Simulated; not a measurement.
# Interface layers in NbN/Be2C/NbN, part 5 of 6

What does a monolayer at the interface do to tunnelling in NbN/Be2C/NbN? Both electrodes are NbN rock salt(111); the barrier is Be2C fluorite(111) (whole trilayers). In the first transport cell, after relaxation, the nearest pair of electrode and barrier is Nb–Be at 2.69 Å, at a slant, at the lower face and Nb–Be at 2.69 Å, at a slant, at the upper one. Added layers are forced onto the same net, whatever their own spacing. All share a net of side 3.062 Å, which strains the lower electrode by -2.0 % and the barrier by +0.0 %, against typed lattice constants near PBE's. The first steps treat the bulk electrodes alone.

PBE DFT, plane waves, PAW files (the session's first sound run).

So far, transmission at the Fermi level (a spin, zone mean): step 4 (the open system: T(E), inserted clean, atomic planes in the barrier 9) 0.230; step 5 (conductance, inserted clean, atomic planes in the barrier 9) 0.192.

**7. Transmission over a wide range of energy, inserted 1 monolayer of Zn at the left face, gap between the electrodes 13.14 Å**

This step: PBE DFT, plane waves, PAW files; ballistic transmission by layer matching between semi-infinite leads.

System of this step: NbN/1 monolayer of Zn/Be2C/NbN. The cell holds 40 atoms: 16 Nb, 14 N, 1 Zn, 6 Be and 3 C. Cell: a = 3.062 Å, b = 3.062 Å, c = 63.736 Å, α = 90.0°, β = 90.0°, γ = 120.0°. Regions: left electrode, 15 atoms (8 Nb and 7 N); barrier, 10 atoms (1 Zn, 6 Be and 3 C); right electrode, 15 atoms (8 Nb and 7 N). Vacuum lies along c.

A wide window again for the changed junction, to set beside the clean one.

input.yaml reads:

```yaml
crystal:
  lattice:
    - [3.062, 0.0, 0.0]
    - [-1.531, 2.6517697864, 0.0]
    - [0.0, 0.0, 63.7360918203]
  atoms:
    - { symbol: Nb, position: [0.33333333, 0.66666667, 0.1098278824] }
    - { symbol: "N", position: [0.66666667, 0.33333333, 0.1303790374] }
    - { symbol: Nb, position: [0.0, 0.0, 0.1509301923] }
    - { symbol: "N", position: [0.33333333, 0.66666667, 0.1714813472] }
    - { symbol: Nb, position: [0.66666667, 0.33333333, 0.1920325022] }
    - { symbol: "N", position: [0.0, 0.0, 0.2125836571] }
    - { symbol: Nb, position: [0.33333333, 0.66666667, 0.233134812] }
    - { symbol: "N", position: [0.66666667, 0.33333333, 0.2536859669] }
    - { symbol: Nb, position: [0.0, 0.0, 0.2742371219] }
    - { symbol: "N", position: [0.33333333, 0.66666667, 0.2947882768] }
    - { symbol: Nb, position: [0.66666667, 0.33333333, 0.3153394317] }
    - { symbol: "N", position: [0.0, 0.0, 0.3358905866] }
    - { symbol: Nb, position: [0.33333333, 0.66666667, 0.3564417416] }
    - { symbol: "N", position: [0.66666667, 0.33333333, 0.3769928965] }
    - { symbol: Nb, position: [0.0, 0.0, 0.3968574065] }
    - { symbol: Zn, position: [0.33333333, 0.66666667, 0.4311654747] }
    - { symbol: Be, position: [0.66666667, 0.33333333, 0.4747359952] }
    - { symbol: C, position: [0.0, 0.0, 0.4835525595] }
    - { symbol: Be, position: [0.33333333, 0.66666667, 0.4925966428] }
    - { symbol: Be, position: [0.0, 0.0, 0.5131813519] }
    - { symbol: C, position: [0.33333333, 0.66666667, 0.5232780148] }
    - { symbol: Be, position: [0.66666667, 0.33333333, 0.5323784111] }
    - { symbol: Be, position: [0.33333333, 0.66666667, 0.5530953397] }
    - { symbol: C, position: [0.66666667, 0.33333333, 0.5626954982] }
    - { symbol: Be, position: [0.0, 0.0, 0.5716355313] }
    - { symbol: Nb, position: [0.33333333, 0.66666667, 0.6030729747] }
    - { symbol: "N", position: [0.66666667, 0.33333333, 0.6230071035] }
    - { symbol: Nb, position: [0.0, 0.0, 0.6435582584] }
    - { symbol: "N", position: [0.33333333, 0.66666667, 0.6641094134] }
    - { symbol: Nb, position: [0.66666667, 0.33333333, 0.6846605683] }
    - { symbol: "N", position: [0.0, 0.0, 0.7052117232] }
    - { symbol: Nb, position: [0.33333333, 0.66666667, 0.7257628781] }
    - { symbol: "N", position: [0.66666667, 0.33333333, 0.7463140331] }
    - { symbol: Nb, position: [0.0, 0.0, 0.766865188] }
    - { symbol: "N", position: [0.33333333, 0.66666667, 0.7874163429] }
    - { symbol: Nb, position: [0.66666667, 0.33333333, 0.8079674978] }
    - { symbol: "N", position: [0.0, 0.0, 0.8285186528] }
    - { symbol: Nb, position: [0.33333333, 0.66666667, 0.8490698077] }
    - { symbol: "N", position: [0.66666667, 0.33333333, 0.8696209626] }
    - { symbol: Nb, position: [0.0, 0.0, 0.8901721176] }
kpoints:
  mp_grid: { grid: [12, 12, 1] }
scf:
  occupations: { method: fermi_dirac, width: 0.1 }
  max_iter: 150
hamiltonian:
  xc: pbe
output:
  transmission:
    kmesh: [12, 12]
    e_range: [-2.5, 2.5]
    de: 0.1
    leads: [[6, 8], [32, 34]]
  dos: { projected: true, e_range: [-6, 5], de: 0.05 }
  write_potential: true
  write_density: true
  volumetric_format: npy
  elf: true
```

Launch:

```sh
$ dft run input.yaml --threads 4 --pin off --max-ram 10240MiB --backend cpu --events-out ev --progress --plain --runs-dir out
```

Numbers of over 12 decimals in the logs are rounded to 6 here.

Log:

```text
[...]
Crystal: 40 atoms, lattice volume = 517.519 Å³
Basis set: ecut = 420 eV, 10065 PW (Γ)
Bands: 197, of which v1, the nominal top of the filled ones, is band 157 counted from 1 (156 counted from 0)
Symmetry: 6 space group operations
[...]
k-points: 19 of 144 (time reversal used)
[...]
SCF iter   1: F=—  HF=-82865.712203 eV  |F-HF|=—  |Δ(HF+E_count)|=         —  Δρ=9.67e-3  dr2=9.04e1  ethr=1.77e-3  ⟨swp⟩=9.9  Hψ=19699  notcnv=0
[...]
SCF iter  10: F=-82865.461548 eV  HF=-82865.461548 eV  |F-HF|=5.53e-9  |Δ(HF+E_count)|=   2.46e-9  Δρ=8.72e-7  dr2=1.38e-8  ethr=3.18e-11  ⟨swp⟩=2.9  Hψ=6115  notcnv=0
SCF 1 converged in 10 iterations: F = -82865.461548 eV  dr2 = 1.38e-8
[...]
transmission: 109 of 1083 steps passed
transmission: 217 of 1083 steps passed
[...]
transmission: 1083 of 1083 steps passed
[...]
SCF converged after 10 iterations
Free energy (F): -82865.461548 eV
[...]
Internal energy: -82864.856502 eV  (E = F + TS)
E sigma→0 (E₀):  -82865.159025 eV
Entropy (-TS):   -0.605046 eV (-15.126 meV/atom)
Fermi energy:    13.623682 eV
[...]
--- Band table (eV; the first three rows and the last of 19) ---
  k-point 0: bands = [... 153 lower, 12.7051, 12.8055, 12.8372, 12.9006, 12.9119, 13.0264, 13.0264, 13.1010, ... 36 higher]
  k-point 1: bands = [... 153 lower, 12.8097, 12.8817, 12.9131, 12.9167, 12.9267, 12.9794, 13.0178, 13.1562, ... 36 higher]
  k-point 2: bands = [... 153 lower, 12.8302, 12.8807, 12.8837, 13.1727, 13.1942, 13.2795, 13.2962, 13.2989, ... 36 higher]
  k-point 18: bands = [... 153 lower, 13.4550, 13.4627, 13.7683, 13.8783, 13.9810, 14.0176, 14.1376, 14.1723, ... 36 higher]
--- Transmission ---
  basis      : 73 plane waves across, 57 finite elements along
  points     : 19, standing for a mesh of 12 x 12
[...]
channels       : 1.847222e0 a spin
[...]
slowest decay  : 0.0337 /Å at (0.3333, 0.3333)
[...]
channels       : 1.847222e0 a spin
[...]
slowest decay  : 0.0376 /Å at (0.3333, 0.3333)
  junction   : crystal 0 to crystal 1, 17.34 to 46.40 Å
    transmission   : 1.364578e-1 a spin
[...]
```

It took 3.5 min on 4 threads of Arm Neoverse V1, shared host; peak memory 3.7 GiB.

Numbers from this step:

| Property | Result |
| --- | --- |
| free energy | -82865.4615 eV |
| Fermi energy | 13.62 eV |
| transmission at the Fermi level (a spin, zone mean) | 0.1365 |
| channels of the lower lead | 1.847 |
| channels of the upper lead | 1.847 |
| potential step in the lower lead | 12.7 meV |
| potential step in the upper lead | 7.5 meV |

One spin. The transmission, zone mean by energy, zero at the Fermi level:

energy (eV), transmission, zone mean and a bar:
```
    -2.50      0.131 ##################
    -2.30      0.090 ############
    -2.00      0.069 #########
    -1.80      0.102 ##############
    -1.60      0.133 ###################
    -1.50      0.128 ##################
    -1.30      0.111 ###############
    -1.10      0.167 ########################
    -0.90      0.175 #########################
    -0.80      0.139 ###################
    -0.60      0.072 ##########
    -0.40      0.114 ################
    -0.10      0.131 ##################
     0.00      0.136 ###################
     0.10      0.120 #################
     0.40      0.093 #############
     0.60      0.123 #################
     0.80      0.149 #####################
     1.00      0.212 ##############################
     1.10      0.186 ##########################
     1.30      0.094 #############
     1.50      0.069 #########
     1.80      0.027 ###
     2.00      0.016 ##
     2.30      0.004 
     2.50      0.006
```

One spin. Open channels, zone mean against energy, zero at the Fermi level:

| energy (eV) | lower lead | upper lead |
| --- | --- | --- |
| -2.50 | 0.729 | 0.729 |
| -2.30 | 0.736 | 0.778 |
| -2.20 | 0.861 | 0.861 |
| -2.00 | 0.944 | 0.944 |
| -1.80 | 0.903 | 0.903 |
| -1.60 | 1.17 | 1.17 |
| -1.50 | 1.25 | 1.25 |
| -1.30 | 1.25 | 1.25 |
| -1.10 | 1.29 | 1.29 |
| -0.90 | 1.5 | 1.5 |
| -0.80 | 1.54 | 1.54 |
| -0.60 | 1.46 | 1.46 |
| -0.40 | 1.54 | 1.54 |
| -0.30 | 1.67 | 1.67 |
| -0.10 | 1.75 | 1.75 |
| 0.00 | 1.85 | 1.85 |
| 0.10 | 1.85 | 1.85 |
| 0.30 | 1.85 | 1.76 |
| 0.40 | 1.85 | 1.85 |
| 0.60 | 2.06 | 2.06 |
| 0.80 | 2.10 | 2.10 |
| 0.90 | 2.14 | 2.14 |
| 1.10 | 2.20 | 2.20 |
| 1.30 | 2.28 | 2.37 |
| 1.50 | 1.77 | 1.77 |
| 1.60 | 1.85 | 1.85 |
| 1.80 | 1.78 | 1.78 |
| 2.00 | 1.85 | 1.85 |
| 2.20 | 1.72 | 1.72 |
| 2.30 | 1.64 | 1.64 |
| 2.50 | 1.28 | 1.28 |

Transmission over k1 and k2. At 0.0000 eV from the Fermi level; zeros and values more than six decades under the largest are shown at that floor.

log10 of the mean of each cell; the least values stand at a floor. Values, 12 rows by 12 columns:
```
-4.4 -4.4 -2.7 -0.9 -0.9 -2.7 -4.4 -4.4 -4.1 -2.6 -2.6 -4.1
-2.8 -2.7 -2.2 -1.0 -0.3 -1.0 -2.2 -2.7 -2.8 -2.6 -6.2 -2.6
-4.4 -0.9 -1.0 -0.9 -0.3 -0.3 -0.9 -1.0 -0.9 -4.4 -2.6 -2.6
-2.8 -0.9 -0.3 -0.3 -0.3 -0.2 -0.3 -0.3 -0.3 -0.9 -2.8 -4.1
-4.4 -2.7 -1.0 -0.3 -0.2 -0.8 -0.8 -0.2 -0.3 -1.0 -2.7 -4.4
-4.9 -4.4 -2.2 -0.9 -0.3 -0.8 -1.4 -0.8 -0.3 -0.9 -2.2 -4.4
-4.4 -4.4 -2.7 -1.0 -0.3 -0.2 -0.8 -0.8 -0.2 -0.3 -1.0 -2.7
-2.8 -4.1 -2.8 -0.9 -0.3 -0.3 -0.3 -0.2 -0.3 -0.3 -0.3 -0.9
-4.4 -2.6 -2.6 -4.4 -0.9 -1.0 -0.9 -0.3 -0.3 -0.9 -1.0 -0.9
-2.8 -2.6 -6.2 -2.6 -2.8 -2.7 -2.2 -1.0 -0.3 -1.0 -2.2 -2.7
-4.4 -4.1 -2.6 -2.6 -4.1 -4.4 -4.4 -2.7 -0.9 -0.9 -2.7 -4.4
-4.9 -4.4 -2.8 -4.4 -2.8 -4.4 -4.9 -4.4 -2.8 -4.4 -2.8 -4.4
```
Columns: k1 (b1) from -0.5 to 0.417; rows upwards: k2 (b2) from -0.5 to 0.417.

Open channels of the lower lead over k1 and k2. At 0.0000 eV from the Fermi level.

Ten even steps from '0' (0.00) to '9' (5.00):
```
222442222442
422424224404
244666644244
442666662442
224666666422
222666966622
222466666642
424426666624
244244666644
440442242422
224422224422
224242224242
```
Columns: k1 (b1) from -0.5 to 0.417; rows upwards: k2 (b2) from -0.5 to 0.417.

Projected DOS an atom over height of the atomic layer and energy from the Fermi level. Layers: Nb N Nb N Nb N Nb N Nb N Nb N Nb N Nb Zn Be C Be Be C Be Be C Be Nb N Nb N Nb N Nb N Nb N Nb N Nb N Nb; projections on atoms miss part of the total, and the computed bands can run out at the top of the range; a column is the mean of 3 neighbouring layers, the last of those left over.

Values in states/eV, 22 rows by 14 columns, each cell a mean:
```
1.09 0.72 1.20 0.71 0.94 0.02 0.00 0.02 0.52 1.23 0.77 1.20 0.79 1.27
1.25 0.74 1.14 0.74 1.27 0.05 0.01 0.04 0.67 1.22 0.72 1.19 0.78 1.69
1.40 0.68 1.08 0.68 1.10 0.08 0.02 0.08 0.63 1.12 0.66 1.06 0.76 2.22
1.01 0.60 1.01 0.63 1.02 0.16 0.02 0.09 0.74 1.08 0.62 0.99 0.61 1.46
0.82 0.46 0.72 0.45 0.87 0.17 0.02 0.08 0.61 0.75 0.44 0.72 0.54 1.00
0.71 0.41 0.56 0.40 0.75 0.08 0.02 0.06 0.48 0.70 0.37 0.62 0.49 0.93
0.85 0.35 0.59 0.34 0.57 0.06 0.01 0.04 0.32 0.51 0.38 0.55 0.39 1.50
0.95 0.32 0.49 0.33 0.50 0.08 0.03 0.06 0.33 0.46 0.33 0.51 0.30 2.13
0.66 0.30 0.43 0.30 0.66 0.13 0.08 0.12 0.40 0.43 0.28 0.45 0.21 1.47
0.58 0.28 0.37 0.29 0.59 0.16 0.11 0.09 0.36 0.39 0.29 0.39 0.21 1.24
0.44 0.24 0.31 0.24 0.39 0.11 0.07 0.08 0.21 0.32 0.20 0.33 0.22 0.80
0.36 0.18 0.32 0.19 0.44 0.25 0.17 0.10 0.21 0.24 0.21 0.26 0.19 0.60
0.35 0.17 0.23 0.15 0.52 0.62 0.34 0.17 0.38 0.20 0.16 0.23 0.21 0.51
0.22 0.15 0.19 0.15 0.39 0.50 0.29 0.18 0.31 0.24 0.15 0.19 0.17 0.29
0.13 0.10 0.10 0.11 0.24 0.31 0.21 0.17 0.16 0.18 0.10 0.12 0.11 0.15
0.09 0.11 0.11 0.12 0.18 0.33 0.23 0.26 0.14 0.16 0.14 0.12 0.10 0.11
0.04 0.09 0.09 0.09 0.09 0.45 0.36 0.50 0.19 0.08 0.12 0.08 0.05 0.03
0.08 0.17 0.14 0.17 0.13 0.38 0.28 0.32 0.11 0.11 0.19 0.13 0.12 0.06
0.27 0.40 0.28 0.37 0.24 0.34 0.31 0.28 0.16 0.26 0.34 0.29 0.36 0.20
0.49 0.54 0.47 0.54 0.44 0.36 0.38 0.35 0.31 0.46 0.54 0.44 0.59 0.35
0.72 0.73 0.63 0.74 0.62 0.30 0.26 0.26 0.48 0.59 0.71 0.67 0.81 0.47
1.12 1.42 1.39 1.43 1.08 0.30 0.24 0.22 0.72 1.12 1.57 1.28 1.39 0.57
```
Columns: height of the atomic layer (Å) from 8.31 to 56.7 (not evenly spaced); rows upwards: energy from the Fermi level (eV) from -6 to 2.35.

Electrostatic potential energy in the ca plane at fractional y = 0.667, with atoms of Nb and N and Zn and Be and C within 0.2 Å of it. With pseudopotentials it is smooth inside the atoms' cores, unlike the true potential.

Values in eV, 5 rows by 16 columns, each cell a mean:
```
 18  18  18  18  18  18  13  11  10  -6   5   7  -6   9  11  11
 18  18  18  18  18  17   6   2  11   2   7   8   1  10   2   3
 18  18  18  18  18  14 -25 -37  10  11  -7 -10  11  11 -33 -30
 18  18  18  18  18  13 -33 -45   9  12 -15 -20  12  10 -41 -38
 18  18  18  18  18  16  -3 -10  11   6   6   6   6  11  -9  -7
```
Columns run along c (16.0 Å, from fractional 0.00 to 0.25 of the cell; values clipped at the 3rd and 97th percentile), rows up along a (3.1 Å). Atoms in or near the plane, at fractional coordinates: Nb at (0.11, 0.33), N at (0.17, 0.33), Nb at (0.23, 0.33).

ELF in the ca plane at fractional y = 0.667, with atoms of Nb and N and Zn and Be and C within 0.2 Å of it. It is the smooth field of the valence electrons, not physical close to the nuclei.

Ten even steps from '0' (0.00) to '9' (0.78), each cell a mean:
```
00000000000023566532247732452222254247742236
00000000000123566542247732552222354258742236
00000000000012332234325532222564233246423323
00000000000000101589842322237999522222259973
00000000000000002885882122269748942221497696
00000000000000002984882122269638942221496596
00000000000000001599952222237999622222269983
00000000000011222245324532223675222245324422
```
Columns run along c (16.0 Å, from fractional 0.00 to 0.25 of the cell), rows up along a (3.1 Å). Atoms in or near the plane, at fractional coordinates: Nb at (0.11, 0.33), N at (0.17, 0.33), Nb at (0.23, 0.33).

Valence density in the ca plane at fractional y = 0.667, with atoms of Nb and N and Zn and Be and C within 0.2 Å of it. It is the smooth field of the valence electrons, not physical close to the nuclei.

Ten steps, logarithmic in the rise over the least value, from '0' (0 e/Å³) to '9' (25 e/Å³), each cell a mean:
```
22211111222232110000000001222110011110012221
22211111222232110000000001222110011110012221
11112221111122111111000001122111112211111221
11124553111111111344200000111111123321111111
00146664210011112698410000011011234432100110
00146665210011112798410000010001234432100100
11135653111111111354200000111111233321111110
11112322111122111121100000122111122211111211
```
Columns run along c (16.0 Å, from fractional 0.33 to 0.58 of the cell), rows up along a (3.1 Å). Atoms in or near the plane, at fractional coordinates: Nb at (0.36, 0.33), Zn at (0.43, 0.33), Be at (0.49, 0.33), C at (0.52, 0.33), Be at (0.55, 0.33).

At the Fermi level the transmission is 0.14, as a zone mean for one spin on this coarse mesh. In the worse lead the potential repeats within 13 meV, which the program lets pass.

**8. Conductance on a fine mesh, inserted 1 monolayer of Zn at the left face, gap between the electrodes 13.14 Å**

The conductance of the changed junction, on the mesh and energies of the first conductance run.

Edit input.yaml of step 7 so:

```diff
@@ -55,10 +55,5 @@
   transmission:
-    kmesh: [12, 12]
-    e_range: [-2.5, 2.5]
-    de: 0.1
+    kmesh: [30, 30]
+    e_range: [-0.26, 0.27]
+    de: 0.0375
     leads: [[6, 8], [32, 34]]
-  dos: { projected: true, e_range: [-6, 5], de: 0.05 }
-  write_potential: true
-  write_density: true
-  volumetric_format: npy
-  elf: true
```

Log:

```text
[...]
Crystal: 40 atoms, lattice volume = 517.519 Å³
Basis set: ecut = 420 eV, 10065 PW (Γ)
Bands: 197, of which v1, the nominal top of the filled ones, is band 157 counted from 1 (156 counted from 0)
Symmetry: 6 space group operations
[...]
k-points: 19 of 144 (time reversal used)
[...]
SCF iter   1: F=—  HF=-82865.712203 eV  |F-HF|=—  |Δ(HF+E_count)|=         —  Δρ=9.67e-3  dr2=9.04e1  ethr=1.77e-3  ⟨swp⟩=9.9  Hψ=19699  notcnv=0
[...]
SCF iter  10: F=-82865.461548 eV  HF=-82865.461548 eV  |F-HF|=5.53e-9  |Δ(HF+E_count)|=   2.46e-9  Δρ=8.72e-7  dr2=1.38e-8  ethr=3.18e-11  ⟨swp⟩=2.9  Hψ=6115  notcnv=0
SCF 1 converged in 10 iterations: F = -82865.461548 eV  dr2 = 1.38e-8
[...]
transmission: 476 of 4732 steps passed
transmission: 947 of 4732 steps passed
[...]
transmission: 4732 of 4732 steps passed
SCF converged after 10 iterations
Free energy (F): -82865.461548 eV
[...]
Internal energy: -82864.856502 eV  (E = F + TS)
E sigma→0 (E₀):  -82865.159025 eV
Entropy (-TS):   -0.605046 eV (-15.126 meV/atom)
Fermi energy:    13.623682 eV
[...]
--- Band table (eV; the first three rows and the last of 19) ---
  k-point 0: bands = [... 153 lower, 12.7051, 12.8055, 12.8372, 12.9006, 12.9119, 13.0264, 13.0264, 13.1010, ... 36 higher]
  k-point 1: bands = [... 153 lower, 12.8097, 12.8817, 12.9131, 12.9167, 12.9267, 12.9794, 13.0178, 13.1562, ... 36 higher]
  k-point 2: bands = [... 153 lower, 12.8302, 12.8807, 12.8837, 13.1727, 13.1942, 13.2795, 13.2962, 13.2989, ... 36 higher]
  k-point 18: bands = [... 153 lower, 13.4550, 13.4627, 13.7683, 13.8783, 13.9810, 14.0176, 14.1376, 14.1723, ... 36 higher]
--- Transmission ---
  basis      : 73 plane waves across, 52 finite elements along
  points     : 91, standing for a mesh of 30 x 30
[...]
filled         : 25.0 meV under the level at which it is neutral
    channels       : 1.668889e0 a spin
[...]
slowest decay  : 0.0364 /Å at (0.3333, 0.3333)
[...]
filled         : 21.0 meV under the level at which it is neutral
    channels       : 1.695556e0 a spin
[...]
slowest decay  : 0.0400 /Å at (0.3333, 0.3333)
  junction   : crystal 0 to crystal 1, 17.34 to 46.40 Å
    transmission   : 1.232215e-1 a spin
[...]
resistance     : 8.0012e-3 Ω µm² beyond half of each lead's own
```

Run time: 4 min. Hardware: 4 threads; peak memory 3.1 GiB.

This step gave:

```
transmission at the Fermi level (a spin, zone mean) : 0.1232
channels of the lower lead                          : 1.669
channels of the upper lead                          : 1.696
junction conductance                                : 1.16e14 S/m²
error estimates by source, in the log's order       : 0.2, 0.8, 6.3, 5, 0.8 %
resistance-area product beyond the leads            : 0.008001 Ω um²
```

One spin. The transmission, zone mean by energy, zero at the Fermi level:

| energy (eV) | transmission, zone mean |
| --- | --- |
| -0.260 | 0.118 |
| -0.223 | 0.119 |
| -0.185 | 0.120 |
| -0.147 | 0.121 |
| -0.110 | 0.121 |
| -0.072 | 0.122 |
| -0.035 | 0.123 |
| 0.003 | 0.123 |
| 0.040 | 0.121 |
| 0.077 | 0.118 |
| 0.115 | 0.114 |
| 0.152 | 0.112 |
| 0.190 | 0.112 |
| 0.228 | 0.109 |
| 0.265 | 0.107 |

One spin. Open channels, zone mean against energy, zero at the Fermi level:

| energy (eV) | lower lead | upper lead |
| --- | --- | --- |
| -0.260 | 1.73 | 1.73 |
| -0.223 | 1.75 | 1.75 |
| -0.185 | 1.78 | 1.78 |
| -0.147 | 1.78 | 1.78 |
| -0.110 | 1.75 | 1.75 |
| -0.072 | 1.71 | 1.69 |
| -0.035 | 1.66 | 1.66 |
| 0.003 | 1.67 | 1.70 |
| 0.040 | 1.68 | 1.70 |
| 0.077 | 1.68 | 1.70 |
| 0.115 | 1.74 | 1.74 |
| 0.152 | 1.78 | 1.78 |
| 0.190 | 1.78 | 1.80 |
| 0.228 | 1.82 | 1.82 |
| 0.265 | 1.82 | 1.84 |

Transmission over k1 and k2. At 0.0025 eV from the Fermi level; zeros and values more than six decades under the largest are shown at that floor.

log10 of the mean of each cell. Values, 12 rows by 16 columns:
```
-4.5 -4.3 -3.0 -2.0 -1.4 -1.4 -2.0 -3.4 -4.4 -4.6 -4.1 -3.0 -2.9 -2.7 -3.7 -4.4
-3.0 -3.0 -2.5 -1.5 -0.7 -0.4 -0.8 -1.6 -2.5 -3.0 -3.0 -2.9 -2.7 -2.7 -2.8 -2.9
-2.4 -1.4 -1.2 -1.2 -0.8 -0.4 -0.4 -0.7 -1.2 -1.2 -1.2 -1.8 -2.9 -2.7 -2.7 -3.0
-2.4 -1.1 -0.5 -0.5 -0.5 -0.3 -0.3 -0.3 -0.5 -0.5 -0.4 -0.7 -1.4 -2.5 -3.5 -3.0
-3.2 -1.8 -0.9 -0.5 -0.4 -0.3 -0.6 -0.6 -0.5 -0.3 -0.4 -0.5 -1.1 -2.1 -3.9 -4.4
-4.7 -3.4 -1.9 -1.1 -0.6 -0.3 -0.6 -0.9 -0.9 -0.6 -0.4 -0.5 -1.1 -2.1 -3.3 -4.8
-4.6 -4.5 -2.9 -1.5 -0.8 -0.4 -0.3 -0.6 -0.8 -0.7 -0.4 -0.3 -0.6 -1.0 -1.8 -3.5
-3.4 -4.2 -3.1 -1.8 -0.7 -0.4 -0.4 -0.3 -0.4 -0.4 -0.3 -0.3 -0.4 -0.4 -0.8 -2.4
-2.6 -2.9 -2.9 -2.7 -2.8 -0.7 -0.6 -0.7 -0.6 -0.4 -0.4 -0.5 -0.7 -0.6 -0.8 -3.6
-2.6 -2.7 -2.7 -2.7 -2.7 -2.2 -1.7 -1.6 -1.4 -0.7 -0.4 -0.5 -1.1 -1.6 -1.6 -2.4
-4.1 -3.6 -2.8 -2.6 -2.9 -3.8 -4.0 -3.6 -2.9 -1.6 -0.9 -0.7 -1.1 -1.9 -3.1 -3.9
-4.8 -4.3 -3.1 -2.7 -2.7 -2.8 -4.2 -4.8 -4.7 -3.6 -2.5 -2.6 -2.6 -2.4 -3.9 -4.7
```
Columns: k1 (b1) from -0.5 to 0.467; rows upwards: k2 (b2) from -0.5 to 0.467.

G = 1.2e14 S/m² (1/G = 0.00862 Ω µm²), 0.64 times the clean junction. The largest error estimate is 6.3 %, from the mesh across the current. In the worse lead the potential repeats within 13 meV, which the program lets pass.

(Part 5 of 6 ends here.)

[Logs are printed without paths, hosts, clocks, repeated set-up lines and the standing remarks that a program may print on its own settings, such as how far it seeks lower states.]

[Hosts, paths, dates, database ids (printed as entryN), source tags and the programs' standing remarks are cut or masked in the printed files.]
